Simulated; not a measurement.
# What TaO2 monolayer (1T) distorts into, part 2 of 3

Which phase does TaO2 monolayer (1T) fall into along its unstable mode, and how much energy does it gain?

DFT PBE, scalar-relativistic, plane waves, PAW.

So far, highest frequency on the path or at a solved wavevector (cm⁻¹): step 2 (phonons on a q mesh) 594. Also lowest frequency on the path (cm⁻¹): step 2 -321.

### Step 6. Relaxing from the distorted cell

Starting from the lowest point found, all atoms and the cell are let go, so that strain and other modes of the same symmetry can join in.

The input, input.yaml:

```yaml
crystal:
  lattice:
    - [3.0429277057, 0.0, 0.0]
    - [1.5214638528, 7.9057580852, 0.0]
    - [0.0, 0.0, 28.308]
  atoms:
    - { symbol: Ta, position: [0.3288589846, 0.3422820309, 0.3532816067] }
    - { symbol: Ta, position: [0.6666666425, 0.6666667151, 0.3532570299] }
    - { symbol: Ta, position: [0.0044742107, -0.0089484214, 0.3532324536] }
    - { symbol: O, position: [0.89457076, 0.21085848, 0.3890437854] }
    - { symbol: O, position: [0.2230394366, 0.5539211267, 0.3947378459] }
    - { symbol: O, position: [0.5490564997, 0.9018870006, 0.3947288707] }
    - { symbol: O, position: [0.4387627992, 0.1224744016, 0.3174702745] }
    - { symbol: O, position: [0.7842768073, 0.4314463853, 0.3117852197] }
    - { symbol: O, position: [0.1102939626, 0.7794120748, 0.3117761829] }
  periodic: [true, true, false]
kpoints:
  mp_grid: { grid: [12, 12, 1] }
hamiltonian:
  xc: pbe
scf:
  occupations: { method: methfessel_paxton, width: 0.15 }
output:
  forces: true
  stress: true
  eigenvalues: true
  write_density: true
  write_potential: true
  elf: true
  volumetric_format: npy
relax:
  adjacent_minimum: "off"
  f_tol: 0.002
  max_steps: 120
  cell: { stress_2d_tol: 0.005 }
```

The run is started by

```sh
dft run input.yaml --threads 8 --pin off --max-ram 14336MiB --backend cpu --events-out ev --progress --plain --runs-dir out
```

Numbers of over 12 decimals in the logs are rounded to 6 here.

What it wrote:

```text
[...]
Crystal: 9 atoms, lattice volume = 680.996 Å³
Basis set: ecut = 420 eV, 13289 PW (Γ), exchange–correlation on 48×108×384 points (8 copies of the dense FFT grid, shifted against one another)
Bands: 47, of which v1, the nominal top of the filled ones, is band 38 counted from 1 (37 counted from 0)
Symmetry: 4 space group operations
[...]
k-points: 43 of 144
[...]
SCF iter   1: F=—  HF=-33207.374996 eV  |F-HF|=—  |Δ(HF+E_count)|=         —  Δρ=3.27e-3  dr2=5.40e-2  ethr=1.77e-3  ⟨swp⟩=12.4  Hψ=14028  notcnv=0
[...]
SCF iter   8: F=-33207.374924 eV  HF=-33207.374924 eV  |F-HF|=1.12e-7  |Δ(HF+E_count)|=   1.30e-6  S|Δr|=    0.00e0  Δρ=1.46e-6  dr2=1.87e-8  ethr=1.33e-10  ⟨swp⟩=33.8  Hψ=27014  notcnv=0
SCF 1 converged in 8 iterations: F = -33207.374924 eV  dr2 = 1.87e-8
[...]
relax step   1: F+E_penalty+E_count = -33207.37492405 eV  Δ(F+E_penalty+E_count) = +0.000e0 eV  max|allowed force component| = 1.496e0 eV/Å  Δτ_max = 0.0000 Å  P = +0.061 N/m  Ω = 680.996 Å³  fix = [c, alpha, beta]  reactions: c +0.000 N/m; alpha +0.000 N/m/rad  (8 SCF iters, dr2 threshold 1.00e-7 eV, accepted)
Crystal: 9 atoms, lattice volume = 681.547 Å³
Basis set: ecut = 420 eV, 13317 PW (Γ), exchange–correlation on 48×108×384 points (8 copies of the dense FFT grid, shifted against one another)
[...]
iter 1 solved again at ethr=4.15e-4 eV; its pass at ethr=3.10e-3 eV (dr2=3.11e-1 eV) is discarded
[...]
SCF iter   8: F=-33207.596515 eV  HF=-33207.596514 eV  |F-HF|=4.39e-7  |Δ(HF+E_count)|=   1.28e-6  S|Δr|=    0.00e0  Δρ=2.18e-6  dr2=1.77e-8  ethr=3.02e-10  ⟨swp⟩=17.1  Hψ=23396  notcnv=0
SCF 2 converged in 8 iterations: F = -33207.596515 eV  dr2 = 1.77e-8
[...]
relax step   2: F+E_penalty+E_count = -33207.59651474 eV  Δ(F+E_penalty+E_count) = -2.216e-1 eV  max|allowed force component| = 6.859e-1 eV/Å  Δτ_max = 0.1045 Å  P = +0.038 N/m  Ω = 681.547 Å³  energy of the carried Pulay correction = -3.856e-4 eV  fix = [c, alpha, beta]  reactions: c -0.000 N/m; alpha +0.000 N/m/rad  (8 SCF iters, dr2 threshold 9.00e-7 eV, accepted)
Crystal: 9 atoms, lattice volume = 684.067 Å³
Basis set: ecut = 420 eV, 13381 PW (Γ), exchange–correlation on 48×108×384 points (8 copies of the dense FFT grid, shifted against one another)
[...]
SCF iter   6: F=-33207.635740 eV  HF=-33207.635739 eV  |F-HF|=1.07e-6  |Δ(HF+E_count)|=   4.26e-6  S|Δr|=    0.00e0  Δρ=5.40e-6  dr2=1.52e-7  ethr=1.20e-9  ⟨swp⟩=31.3  Hψ=28775  notcnv=0
SCF 3 converged in 6 iterations: F = -33207.635740 eV  dr2 = 1.52e-7
  Residual-converged pass: ⟨swp⟩=1.0  Hψ=2196  notcnv=0  max |occ|·‖R‖ = 7.0e-9 eV (tolerance 1.0e-8 eV)  dr2=1.52e-7  dr2_onsite=3.77e-9  max |Δocc| = 4.7e-11
relax step   3: F+E_penalty+E_count = -33207.63574030 eV  Δ(F+E_penalty+E_count) = -3.923e-2 eV  max|allowed force component| = 2.073e-1 eV/Å  Δτ_max = 0.0488 Å  P = -0.040 N/m  Ω = 684.067 Å³  energy of the carried Pulay correction = -2.144e-3 eV  fix = [c, alpha, beta]  reactions: c -0.000 N/m; alpha +0.000 N/m/rad  (6 SCF iters, dr2 threshold 9.00e-7 eV, accepted)
[... from here on, the SCF cycles and remarks between the steps are left out ...]
relax step   4: F+E_penalty+E_count = -33207.64491329 eV  Δ(F+E_penalty+E_count) = -9.173e-3 eV  max|allowed force component| = 1.147e-1 eV/Å  Δτ_max = 0.0170 Å  P = -0.021 N/m  Ω = 683.870 Å³  energy of the carried Pulay correction = -2.006e-3 eV  fix = [c, alpha, beta]  reactions: c -0.000 N/m; alpha -0.000 N/m/rad  (5 SCF iters, dr2 threshold 9.00e-7 eV, accepted)
relax step   5: F+E_penalty+E_count = -33207.64759870 eV  Δ(F+E_penalty+E_count) = -2.685e-3 eV  max|allowed force component| = 3.316e-2 eV/Å  Δτ_max = 0.0115 Å  P = -0.002 N/m  Ω = 683.509 Å³  energy of the carried Pulay correction = -1.755e-3 eV  fix = [c, alpha, beta]  reactions: c +0.000 N/m; alpha -0.000 N/m/rad  (5 SCF iters, dr2 threshold 8.23e-7 eV, accepted)
relax step   6: F+E_penalty+E_count = -33207.64758455 eV  Δ(F+E_penalty+E_count) = +1.414e-5 eV  max|allowed force component| = 3.293e-2 eV/Å  Δτ_max = 0.0081 Å  P = -0.032 N/m  Ω = 683.674 Å³  energy of the carried Pulay correction = -1.870e-3 eV  fix = [c, alpha, beta]  reactions: c -0.000 N/m; alpha -0.000 N/m/rad  (6 SCF iters, dr2 threshold 6.87e-8 eV, accepted)
relax step   7: F+E_penalty+E_count = -33207.64802907 eV  Δ(F+E_penalty+E_count) = -4.445e-4 eV  max|allowed force component| = 7.561e-3 eV/Å  Δτ_max = 0.0039 Å  P = +0.006 N/m  Ω = 683.449 Å³  energy of the carried Pulay correction = -1.713e-3 eV  fix = [c, alpha, beta]  reactions: c -0.000 N/m; alpha -0.000 N/m/rad  (6 SCF iters, dr2 threshold 6.78e-8 eV, accepted)
relax step   8: F+E_penalty+E_count = -33207.64800834 eV  Δ(F+E_penalty+E_count) = +2.073e-5 eV  max|allowed force component| = 3.548e-3 eV/Å  Δτ_max = 0.0009 Å  P = +0.001 N/m  Ω = 683.503 Å³  energy of the carried Pulay correction = -1.750e-3 eV  fix = [c, alpha, beta]  reactions: c -0.000 N/m; alpha +0.000 N/m/rad  (5 SCF iters, dr2 threshold 3.57e-9 eV, accepted)
relax step   9: F+E_penalty+E_count = -33207.64801200 eV  Δ(F+E_penalty+E_count) = -3.654e-6 eV  max|allowed force component| = 2.849e-3 eV/Å  Δτ_max = 0.0010 Å  P = -0.002 N/m  Ω = 683.505 Å³  energy of the carried Pulay correction = -1.752e-3 eV  fix = [c, alpha, beta]  reactions: c -0.000 N/m; alpha -0.000 N/m/rad  (6 SCF iters, dr2 threshold 7.87e-10 eV, accepted)
relax step  10: F+E_penalty+E_count = -33207.64802077 eV  Δ(F+E_penalty+E_count) = -8.773e-6 eV  max|allowed force component| = 1.451e-3 eV/Å  Δτ_max = 0.0006 Å  P = -0.001 N/m  Ω = 683.494 Å³  energy of the carried Pulay correction = -1.744e-3 eV  fix = [c, alpha, beta]  reactions: c -0.000 N/m; alpha -0.000 N/m/rad  (6 SCF iters, dr2 threshold 5.07e-10 eV, accepted)
relax step  11: F+E_penalty+E_count = -33207.65034661 eV  Δ(F+E_penalty+E_count) = -2.326e-3 eV  max|allowed force component| = 1.421e-3 eV/Å  Δτ_max = 0.0000 Å  P = +0.020 N/m  Ω = 683.494 Å³  fix = [c, alpha, beta]  reactions: c +0.000 N/m; alpha -0.000 N/m/rad  stress off target by 5.78e-2 N/m on what of the cell is left free  SCF on the basis re-selected at this cell (its energy is not comparable with the rows above)  (8 SCF iters)
relax step  12: F+E_penalty+E_count = -33207.65026651 eV  Δ(F+E_penalty+E_count) = +8.010e-5 eV  max|allowed force component| = 1.284e-3 eV/Å  Δτ_max = 0.0012 Å  P = -0.002 N/m  Ω = 683.643 Å³  energy of the carried Pulay correction = -1.052e-4 eV  fix = [c, alpha, beta]  reactions: c -0.000 N/m; alpha -0.000 N/m/rad  (5 SCF iters, dr2 threshold 5.48e-9 eV, accepted)
[...]
SCF iter   1: F=—  HF=-33207.649804 eV  |F-HF|=—  |Δ(HF+E_count)|=         —  Δρ=7.50e-6  dr2=1.91e-8  ethr=2.05e-7  ⟨swp⟩=7.6  Hψ=24716  notcnv=0
eigensolver tolerance schedule: the retry pair's looser diagonalisation over-reported the residual by 8045.54 of it (diagonalisation noise at 1.14 of the residual, at the tolerance the schedule requests for it); recorded, not acted on — ethr = c·dr2/N_el stays at c = 1.0e-1
[...]
SCF iter   2: F=—  HF=-33207.650369 eV  |F-HF|=—  |Δ(HF+E_count)|=   5.65e-4  S|Δr|=    0.00e0  Δρ=1.44e-6  dr2=1.65e-8  ethr=2.55e-11  ⟨swp⟩=7.1  Hψ=9124  notcnv=0
[...]
SCF iter   7: F=-33207.650369 eV  HF=-33207.650369 eV  |F-HF|=2.55e-10  |Δ(HF+E_count)|=  6.55e-11  S|Δr|=    0.00e0  Δρ=6.25e-9  dr2=2.28e-13  ethr=1.00e-12  ⟨swp⟩=16.7  Hψ=13646  notcnv=0
SCF 13 converged in 7 iterations: F = -33207.650369 eV  dr2 = 2.28e-13
relax step  13: F+E_penalty+E_count = -33207.65036911 eV  Δ(F+E_penalty+E_count) = -1.026e-4 eV  max|allowed force component| = 1.285e-3 eV/Å  Δτ_max = 0.0000 Å  P = -0.002 N/m  Ω = 683.643 Å³  fix = [c, alpha, beta]  reactions: c +0.000 N/m; alpha -0.000 N/m/rad  stress off target by 4.61e-3 N/m on what of the cell is left free  SCF on the basis re-selected at this cell (its energy is not comparable with the rows above)  (7 SCF iters)
[...]
SCF converged after 7 iterations
[...]
Free energy (F): -33207.650369 eV
[...]
Internal energy: -33207.652172 eV  (E = F + TS)
E sigma→0 (E₀):  -33207.650820 eV
Entropy (-TS):   0.001803 eV (0.200 meV/atom)
Fermi energy:    -5.310083 eV
Step filling:    the computed levels leave a gap of 0.0058 eV = 0.0 smearing widths at the electron count; against every level under it full and every level over it empty, smearing changes F+E_penalty+E_count by -0.335 meV and its σ→0 estimate by -0.786 meV
[...]
--- Forces (eV/Å), atoms counted from 1 ---
  atom   1  Ta     0.00000000    -0.00028741    -0.00128499
  atom   2  Ta     0.00000000     0.00000000     0.00000000
  atom   3  Ta    -0.00000000     0.00028741     0.00128499
  atom   4  O     -0.00000000     0.00007743     0.00044783
  atom   5  O     -0.00000000     0.00073958     0.00070084
  atom   6  O      0.00000000    -0.00061263    -0.00097291
  atom   7  O      0.00000000    -0.00007743    -0.00044783
  atom   8  O     -0.00000000     0.00061263     0.00097291
  atom   9  O      0.00000000    -0.00073958    -0.00070084
  max |Σ_I F_I| component: 3.23e-27 eV/Å
--- 2D stress c σ (N/m, compression-positive) ---
        0.000523       0.000000       0.000000
        0.000000      -0.004606       0.000000
        0.000000       0.000000      -0.000000
  P = ½ c Tr σ = -0.0020 N/m
--- Band table (eV; the first three rows and the last of 43) ---
  k-point 0: bands = [... 34 lower, -8.9890, -8.7962, -5.6665, -5.0762, -4.7983, -4.4274, -3.6465, -3.5993, ... 5 higher]
  k-point 1: bands = [... 34 lower, -8.9971, -8.7862, -5.6640, -5.0691, -4.8093, -4.4242, -3.7048, -3.6094, ... 5 higher]
  k-point 2: bands = [... 34 lower, -9.0197, -8.7648, -5.6573, -5.0495, -4.8374, -4.4172, -3.7736, -3.6362, ... 5 higher]
  k-point 42: bands = [... 34 lower, -9.1762, -9.1010, -6.1299, -5.7428, -4.2219, -3.9369, -3.0531, -2.9972, ... 5 higher]
--- Relaxed structure (11 steps of the walk, 11 accepted, 2 SCFs on fresh bases) ---
  F+E_penalty+E_count = -33207.65036911 eV   max|allowed force component| = 1.285e-3 eV/Å   (the final SCF, on the basis selected at the relaxed cell)
  cell:  # Å, volume = 683.6425 Å³
    - [3.074710, 9.723030656343308e-12, 0]
    - [1.537355, 7.854449, 0]
    - [0, 0, 28.308]
  atoms:
    - { symbol: Ta, position: [0.324132, 0.351736, 0.351035] }
    - { symbol: Ta, position: [0.666667, 0.666667, 0.353257] }
    - { symbol: Ta, position: [0.00920116, -0.018402, 0.355479] }
    - { symbol: O, position: [0.885952, 0.228097, 0.386012] }
    - { symbol: O, position: [0.222042, 0.555916, 0.394535] }
    - { symbol: O, position: [0.550535, 0.898929, 0.396224] }
    - { symbol: O, position: [0.447382, 0.105237, 0.320502] }
    - { symbol: O, position: [0.782798, 0.434404, 0.310290] }
    - { symbol: O, position: [0.111291, 0.777417, 0.311979] }
```

Elapsed: 3.2 min, on 8 threads of Arm Neoverse V2, shared host; peak memory 2.4 GiB.

The steps of the relaxation:

```csv
step,energy less that of the first step (eV),largest force component (eV/Å),volume (Å³)
1,0.0000,1.4965,681.00
2,-0.2216,0.6859,681.55
3,-0.2608,0.2073,684.07
4,-0.2700,0.1147,683.87
5,-0.2727,0.0332,683.51
6,-0.2727,0.0329,683.67
7,-0.2731,0.0076,683.45
8,-0.2731,0.0035,683.50
9,-0.2731,0.0028,683.51
10,-0.2731,0.0015,683.49
11*,-0.2754,0.0014,683.49
12,-0.2753,0.0013,683.64
13*,-0.2754,0.0013,683.64
```

Relaxation steps marked * repeat the geometry before them on a plane-wave basis chosen anew for their cell, so energy and pressure can jump there.

Forces are held to the 4 operations that the run works with; a distortion that breaks them can't arise in this run.

```csv
cell as run,before,after,change
a (Å),3.043,3.075,+1.0 %
b (Å),8.051,8.003,-0.6 %
γ (°),79.11,78.93,-0.2 %
```

The atoms that moved most (Å, along periodic axes as changes of fractional coordinates times the final cell, across vacuum about the mean position):

```csv
atom,dx,dy,dz,length
O4,0.000,0.135,-0.086,0.160
O7,0.000,-0.135,0.086,0.160
Ta3,0.000,-0.074,0.064,0.098
Ta1,0.000,0.074,-0.064,0.098
O8,0.000,0.023,-0.042,0.048
O6,0.000,-0.023,0.042,0.048
O5,0.000,0.016,-0.006,0.017
O9,0.000,-0.016,0.006,0.017
```

Numbers from this step:

* area per atom: 2.683 Å²

Electrostatic potential energy in the ab plane at fractional z = 0.351, with atoms of Ta within 0.2 Å of it. With pseudopotentials it is smooth inside the atoms' cores, unlike the true potential.

Values in eV, 24 rows by 16 columns, each cell a mean:
```
-88 -88 -78 -58 -41 -28 -17 -11  -9  -9 -13 -21 -33 -48 -68 -84
-68 -68 -61 -48 -36 -25 -16 -11  -8  -8 -10 -15 -23 -34 -47 -59
-38 -39 -37 -31 -25 -18 -12 -10  -8  -7  -8 -10 -13 -19 -26 -33
-16 -17 -17 -15 -13 -11 -10 -10 -10 -10 -10 -10 -10 -11 -12 -15
 -9  -9  -9  -9  -9 -11 -12 -15 -18 -20 -20 -19 -16 -13 -11 -10
 -9  -8  -8  -8 -10 -13 -20 -27 -34 -40 -42 -40 -34 -27 -19 -13
-14  -9  -8  -8 -11 -17 -28 -39 -53 -67 -74 -72 -61 -47 -34 -22
-20 -12  -9  -9 -11 -18 -29 -43 -62 -83 -88 -88 -86 -67 -47 -32
-21 -13  -9  -8 -10 -14 -23 -35 -50 -68 -81 -84 -80 -65 -47 -33
-18 -11  -8  -7  -8 -10 -14 -22 -32 -42 -51 -56 -54 -46 -36 -27
-12 -10  -8  -8  -8  -8 -10 -12 -15 -20 -25 -27 -27 -25 -21 -16
-11 -11 -12 -13 -13 -13 -12 -11 -11 -11 -12 -12 -13 -12 -11 -11
-13 -18 -23 -27 -29 -28 -25 -21 -16 -12 -10  -8  -8  -8  -9 -11
-20 -29 -39 -48 -55 -56 -50 -41 -31 -21 -14 -10  -8  -8  -9 -13
-24 -36 -52 -70 -84 -86 -82 -69 -50 -35 -23 -14 -10  -9 -10 -14
-22 -34 -50 -70 -86 -88 -88 -81 -60 -42 -28 -17 -11  -9  -9 -13
-15 -25 -37 -51 -65 -75 -76 -67 -53 -39 -27 -16 -10  -8  -8 -10
 -9 -13 -19 -27 -34 -40 -41 -39 -33 -26 -18 -12  -9  -7  -7  -8
 -7  -8 -10 -12 -16 -18 -20 -19 -17 -14 -11  -8  -7  -7  -7  -7
 -7  -7  -7  -7  -8  -9  -9  -9  -9  -8  -7  -7  -7  -7  -7  -7
-13 -11 -10  -8  -7  -7  -7  -7  -7  -7  -7  -8 -10 -11 -13 -13
-31 -28 -22 -16 -12  -9  -8  -8  -8  -8 -10 -13 -18 -24 -29 -32
-59 -53 -43 -32 -22 -14 -10  -8  -8  -9 -13 -20 -30 -40 -51 -58
-85 -82 -67 -49 -34 -22 -13  -9  -8 -10 -14 -24 -36 -52 -70 -84
```
Columns run along a (3.1 Å; values clipped at the 3rd and 97th percentile), rows up along b (8.0 Å). Atoms in or near the plane, at fractional coordinates: Ta at (0.32, 0.35), Ta at (0.67, 0.67), Ta at (0.01, 0.98).

Valence density in the ab plane at fractional z = 0.351, with atoms of Ta within 0.2 Å of it. It is the smooth field of the valence electrons, not physical close to the nuclei.

Values in e/Å³, 24 rows by 16 columns, each cell a mean:
```
3.8 4.1 4.5 3.7 2.0 0.8 0.4 0.3 0.3 0.3 0.3 0.5 1.3 2.8 4.2 4.4
4.0 4.0 3.8 2.8 1.6 0.7 0.3 0.3 0.2 0.2 0.3 0.3 0.6 1.4 2.6 3.6
1.8 1.9 1.7 1.2 0.7 0.4 0.3 0.3 0.3 0.3 0.3 0.3 0.3 0.5 0.9 1.4
0.5 0.5 0.5 0.4 0.4 0.3 0.3 0.3 0.3 0.3 0.3 0.3 0.3 0.3 0.3 0.4
0.4 0.4 0.4 0.4 0.3 0.3 0.3 0.4 0.5 0.6 0.6 0.5 0.4 0.4 0.3 0.3
0.3 0.3 0.3 0.3 0.3 0.4 0.5 1.0 1.6 2.1 2.3 2.1 1.6 1.0 0.5 0.4
0.4 0.3 0.3 0.3 0.3 0.4 0.9 2.0 3.4 4.2 4.3 4.3 3.9 2.8 1.4 0.6
0.5 0.3 0.2 0.2 0.3 0.4 1.0 2.4 4.0 4.5 3.7 3.6 4.4 4.2 2.7 1.2
0.5 0.3 0.2 0.2 0.2 0.3 0.6 1.6 3.1 4.2 4.3 4.1 4.4 4.2 2.9 1.4
0.4 0.3 0.3 0.3 0.3 0.3 0.4 0.7 1.4 2.4 3.1 3.4 3.3 2.8 1.8 0.9
0.3 0.3 0.3 0.3 0.3 0.3 0.3 0.3 0.4 0.6 0.8 1.0 1.0 0.8 0.6 0.4
0.3 0.3 0.3 0.4 0.4 0.4 0.3 0.3 0.3 0.3 0.3 0.4 0.4 0.3 0.3 0.3
0.3 0.4 0.7 0.9 1.1 1.1 0.8 0.6 0.4 0.3 0.3 0.3 0.3 0.3 0.3 0.3
0.5 1.0 1.9 2.8 3.4 3.4 3.0 2.1 1.2 0.6 0.4 0.3 0.3 0.3 0.3 0.3
0.6 1.6 3.2 4.4 4.4 4.1 4.3 4.2 3.0 1.4 0.6 0.3 0.3 0.3 0.3 0.3
0.5 1.3 2.9 4.3 4.3 3.6 3.9 4.5 3.8 2.1 0.8 0.4 0.3 0.3 0.3 0.3
0.4 0.7 1.6 3.0 4.0 4.3 4.3 4.1 3.2 1.8 0.8 0.4 0.3 0.3 0.3 0.3
0.4 0.4 0.5 0.9 1.5 2.0 2.2 1.9 1.4 0.8 0.4 0.4 0.3 0.4 0.4 0.4
0.3 0.3 0.3 0.3 0.4 0.5 0.6 0.6 0.4 0.3 0.3 0.3 0.3 0.4 0.4 0.4
0.3 0.3 0.2 0.3 0.3 0.4 0.4 0.4 0.4 0.3 0.3 0.2 0.3 0.3 0.3 0.3
0.3 0.3 0.3 0.3 0.4 0.5 0.6 0.6 0.5 0.4 0.3 0.3 0.3 0.3 0.3 0.3
1.2 0.9 0.6 0.5 0.4 0.5 0.6 0.6 0.6 0.5 0.4 0.4 0.5 0.7 1.0 1.2
3.5 3.1 2.3 1.3 0.7 0.5 0.5 0.5 0.5 0.5 0.5 0.6 1.1 2.0 3.0 3.5
4.1 4.4 4.2 2.9 1.4 0.6 0.4 0.3 0.3 0.3 0.4 0.6 1.6 3.1 4.3 4.4
```
Columns run along a (3.1 Å), rows up along b (8.0 Å). Atoms in or near the plane, at fractional coordinates: Ta at (0.32, 0.35), Ta at (0.67, 0.67), Ta at (0.01, 0.98).

ELF in the ab plane at fractional z = 0.351, with atoms of Ta within 0.2 Å of it. It is the smooth field of the valence electrons, not physical close to the nuclei.

Values, 24 rows by 16 columns, each cell a mean:
```
0.17 0.24 0.56 0.75 0.64 0.28 0.10 0.13 0.16 0.15 0.11 0.14 0.45 0.72 0.69 0.40
0.61 0.61 0.69 0.71 0.55 0.24 0.11 0.16 0.22 0.23 0.17 0.12 0.22 0.49 0.68 0.68
0.50 0.51 0.49 0.41 0.27 0.16 0.16 0.21 0.27 0.29 0.26 0.20 0.16 0.19 0.31 0.43
0.17 0.18 0.17 0.17 0.18 0.20 0.22 0.22 0.22 0.21 0.21 0.22 0.22 0.20 0.19 0.18
0.29 0.31 0.32 0.30 0.27 0.23 0.19 0.19 0.21 0.24 0.25 0.23 0.20 0.19 0.21 0.26
0.25 0.33 0.36 0.33 0.24 0.17 0.20 0.36 0.54 0.62 0.63 0.60 0.52 0.35 0.20 0.18
0.13 0.20 0.26 0.24 0.16 0.12 0.30 0.61 0.73 0.67 0.56 0.59 0.69 0.69 0.47 0.19
0.13 0.11 0.15 0.16 0.11 0.10 0.33 0.65 0.71 0.44 0.12 0.09 0.35 0.67 0.69 0.41
0.18 0.11 0.15 0.18 0.15 0.11 0.22 0.53 0.72 0.64 0.42 0.31 0.47 0.69 0.73 0.49
0.17 0.16 0.22 0.27 0.25 0.19 0.16 0.26 0.50 0.66 0.69 0.68 0.69 0.70 0.61 0.37
0.19 0.23 0.28 0.30 0.30 0.28 0.24 0.20 0.19 0.24 0.31 0.34 0.35 0.31 0.24 0.19
0.22 0.21 0.20 0.19 0.19 0.19 0.20 0.21 0.21 0.20 0.19 0.19 0.19 0.19 0.20 0.21
0.16 0.17 0.24 0.32 0.36 0.35 0.30 0.22 0.17 0.18 0.23 0.29 0.31 0.31 0.27 0.21
0.15 0.34 0.60 0.70 0.71 0.70 0.70 0.62 0.41 0.19 0.15 0.24 0.32 0.33 0.26 0.16
0.18 0.52 0.74 0.66 0.40 0.27 0.42 0.66 0.72 0.47 0.17 0.12 0.19 0.23 0.18 0.12
0.14 0.45 0.72 0.66 0.32 0.09 0.17 0.51 0.73 0.63 0.28 0.10 0.13 0.17 0.16 0.11
0.13 0.22 0.53 0.71 0.67 0.56 0.55 0.67 0.73 0.58 0.25 0.12 0.18 0.26 0.27 0.20
0.29 0.16 0.16 0.31 0.49 0.58 0.61 0.58 0.47 0.27 0.14 0.16 0.31 0.43 0.46 0.42
0.38 0.23 0.13 0.11 0.14 0.18 0.21 0.20 0.16 0.12 0.11 0.17 0.30 0.43 0.49 0.47
0.29 0.19 0.13 0.14 0.20 0.29 0.35 0.36 0.31 0.23 0.15 0.13 0.18 0.28 0.34 0.34
0.13 0.11 0.11 0.17 0.31 0.47 0.58 0.61 0.57 0.45 0.29 0.16 0.11 0.12 0.14 0.14
0.41 0.33 0.21 0.16 0.24 0.44 0.58 0.64 0.62 0.53 0.34 0.17 0.15 0.25 0.37 0.43
0.68 0.68 0.61 0.40 0.21 0.23 0.38 0.49 0.50 0.41 0.24 0.16 0.34 0.60 0.70 0.69
0.29 0.44 0.67 0.70 0.45 0.16 0.15 0.24 0.27 0.22 0.13 0.18 0.51 0.73 0.66 0.41
```
Columns run along a (3.1 Å), rows up along b (8.0 Å). Atoms in or near the plane, at fractional coordinates: Ta at (0.32, 0.35), Ta at (0.67, 0.67), Ta at (0.01, 0.98).

The distorted start has space group C2/m; the relaxation ends in C2/m.

[end of part 2 of 3]

[Logs are printed without paths, hosts, clocks, repeated set-up lines and the standing remarks that a program may print on its own settings, such as how far it seeks lower states.]

[Hosts, paths, dates, database ids (printed as entryN), source tags and the programs' standing remarks are cut or masked in the printed files.]
